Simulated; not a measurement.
# Deuterium and muon shifts of the N–H stretch at a Mg–H complex in AlN

Magnesium on an aluminium site is an acceptor in AlN, and a hydrogen atom bound nearby passivates it. Infrared absorption can show the hydrogen by its local mode, and the usual proof that a line belongs to hydrogen is to repeat the experiment with deuterium. I want to know where the line should go, and whether a rule simple enough for a pocket calculator reproduces what the full dynamical matrix gives. I add the positive muon, which can take the place of a proton in a crystal, as a severe test of the same rules.

## What I start from

The complex is neutral, in a wurtzite supercell of 96 host sites.

| quantity | symbol | value | unit | origin |
| --- | --- | --- | --- | --- |
| local mode | $\tilde\nu_1$ | 3153 | cm⁻¹ | computed [1] |
| highest mode of the host | $\tilde\nu_{\max}$ | 882.4 | cm⁻¹ | computed [1] |
| share of the squared mass-weighted amplitude on the H atom (recorded to two figures) | $p$ | 0.94 | – | computed [1] |
| its mass in the calculation | $m_1$ | 1.0080 | u | tabulated atomic mass |
| mass of the new isotope | $m_2$ | 2.0141 | u | tabulated isotope mass |
| mass of its nearest neighbour, N | $M$ | 14.01 | u | tabulated atomic mass |
| distance to that neighbour | $d$ | 1.040 | Å | computed [1] |
| a further mass (positive muon) | $m_3$ | 0.1134 | u | tabulated mass |

[1] Computed: unnamed code, plane-wave PAW DFT, PBE; finite-displacement force constants among the atoms nearest to a defect, the others at rest.

Constants: 0.12398 meV per cm⁻¹.

The hydrogen sits at bonding distance from one nitrogen atom, and it carries nearly all of the mode, so this is an N–H stretch. In the infrared its line would lie at

$$\lambda=\frac{10^4}{3153}\ \mu\text{m}=3.17\ \mu\text{m}.$$

The electrons set the force constants, and in the Born–Oppenheimer approximation they do not notice the nuclear mass. I therefore keep every spring and change one mass.

## Deuterium, three ways

**Rigid cage.** If only the hydrogen moves, one mass hangs on a fixed spring and $\tilde\nu\propto m^{-1/2}$:

$$\tilde\nu_2^{(0)}=\tilde\nu_1\sqrt{\frac{m_1}{m_2}}=3153\sqrt{\frac{1.0080}{2.0141}}=2231\ \text{cm}^{-1}.$$

**Diatomic.** The nitrogen must recoil. I let it do so as a free atom, which neglects its bonds to the crystal. That is reasonable here because the mode lies more than three times above the top of the host's spectrum, so in the squared frequency the host's springs count for less than a tenth, and they act on an atom that moves little. Then $\tilde\nu\propto\mu^{-1/2}$ with $\mu=mM/(m+M)$:

$$\tilde\nu_2^{(1)}=3153\sqrt{\frac{1.0080\,(2.0141+14.01)}{2.0141\,(1.0080+14.01)}}=2304\ \text{cm}^{-1}.$$

For $M\to\infty$ this returns to the rigid cage, as it should.

**Share rule.** The third way assumes no particular partner. The elements of the dynamical matrix are $\Phi_{ij}/\sqrt{m_im_j}$. When one mass changes slightly, first-order perturbation theory gives $d\ln\tilde\nu^2/d\ln m=-p$, where $p$ is that atom's share of the squared mass-weighted amplitude. Hence

$$\frac{d\ln\tilde\nu}{d\ln m}=-\frac p2 .$$

This slope is exact at the starting mass. The approximation enters when I hold $p$ fixed all the way to the new mass:

$$\tilde\nu_2^{(p)}=3153\left(\frac{1.0080}{2.0141}\right)^{0.94/2}=2277\ \text{cm}^{-1}.$$

Differentiating the diatomic law gives the share it implies:

$$p_d=\frac{M}{m_1+M}=\frac{14.01}{1.0080+14.01}=0.933.$$

The computed share is 0.94, so the mode is very nearly that of a free N–H pair.

## Zero-point energy

A harmonic mode holds $hc\tilde\nu/2$ at rest. With the share-rule value, deuterium changes this by

$$\Delta E_0=\tfrac12\,(2277-3153)\times0.12398\ \text{meV}=-54.3\ \text{meV}.$$

This is the stretch alone. The hydrogen's bending modes also shift, and a binding or escape energy needs the same correction at the place where the hydrogen ends up.

## The muon

The mass now falls by a factor of about nine. The diatomic rule gives

$$\tilde\nu_3^{(1)}=3153\sqrt{\frac{1.0080\,(0.1134+14.01)}{0.1134\,(1.0080+14.01)}}=9116\ \text{cm}^{-1},$$

and the share rule

$$\tilde\nu_3^{(p)}=3153\left(\frac{1.0080}{0.1134}\right)^{0.94/2}=8804\ \text{cm}^{-1}.$$

## Against the dynamical matrix

The reference is the PBE dynamical matrix, diagonalised again with the new mass.

| quantity | this estimate | held against | unit | estimate less reference |
| --- | --- | --- | --- | --- |
| rigid cage against the dynamical matrix with the new mass | 2231 | 2302 (a) | cm⁻¹ | −71 (−3.1 %) |
| diatomic against the dynamical matrix with the new mass | 2304 | 2302 (a) | cm⁻¹ | +2.0 (+0.1 %) |
| share rule against the dynamical matrix with the new mass | 2277 | 2302 (a) | cm⁻¹ | −25 (−1.1 %) |
| diatomic, further mass | 9116 | 9136 (a) | cm⁻¹ | −20 (−0.2 %) |
| share rule, further mass | 8804 | 9136 (a) | cm⁻¹ | −330 (−3.6 %) |

(a) Full calculation, as in [1].

The estimates and the reference share their force constants and their starting frequency. The comparison therefore tests the mass rules and says nothing about whether 3153 cm⁻¹ is right.

The rigid cage puts deuterium 71 cm⁻¹ too low because it denies the nitrogen its recoil, which matters more for the heavier isotope. Allowing that recoil removes practically the whole miss.

The share rule is low for both masses, and the derivation shows why. By the diatomic formula the share falls to about 0.87 for deuterium and rises to about 0.99 for the muon. Averaged over the way there, the true share differs from the fixed one by roughly 0.03 in either case. For deuterium that is worth about 1 %. For the muon the path in $\ln m$ is three times as long, and so is the error. Both estimates come out low, since the true curve of $\ln\tilde\nu$ against $\ln m$ bends upward from its tangent. The two-figure rounding of $p$ can change the result by at most about 0.2 % for deuterium and 0.5 % for the muon, too little to explain either miss.

The diatomic rule is what I would use for this complex: it places deuterium at 2304 cm⁻¹, within 2 cm⁻¹ of the full result. Its derivation assumes a stretch against a single partner, so a hydrogen shared between two neighbours would need a different recoiling mass. For the two hydrogen bending modes of this complex, which lie just above the host's spectrum, the full calculation shows that the same rule still comes within about 1 % for deuterium, although the picture of a stretching pair does not apply to them.

For the absolute position of the line the choice of rule is not the main doubt. Every estimate is proportional to $\tilde\nu_1$, and an error of a few per cent, which is plausible for a harmonic PBE stretch, moves the deuterium line by several tens of cm⁻¹. The muon value is a test of the mass rule and not a line to search for: so light a particle spreads far beyond the harmonic part of its well.

## Next calculation

I would next compute the energy along the N–H stretch well away from equilibrium and solve the one-dimensional Schrödinger equation for each mass. This should lower all three fundamentals, the muon's most and deuterium's least. The ratio of the deuterium to the hydrogen frequency would then rise, so a deuterium line predicted by applying the harmonic ratio to a measured hydrogen line should come out somewhat too low.

Measured cost of this study's runs, whether or not they are used above (PBE, cutoff 420 eV), on shared hosts:

| run | formula | atoms | k-mesh | hardware | wall time |
| --- | --- | --- | --- | --- | --- |
| relaxation of atoms | MgAl47HN48 | 97 | 1×1×1 | 4 threads of AMD EPYC 7571 | 2.3 min |
| phonons of some atoms, from a saved state | MgAl47HN48 | 97 | 1×1×1 | 4 threads of AMD EPYC 7571 | 8.4 min |
| cell relaxation | AlN | 4 | 10×10×6 | 4 threads of Intel Xeon Platinum 8488C (Sapphire Rapids) | 2.6 s |
| DFPT phonons | AlN | 4 | 9×9×5 | 4 threads of Intel Xeon Platinum 8488C (Sapphire Rapids) | 15 s |

Each time is that of one step. Some steps read the files of earlier runs, which need not all be listed here.
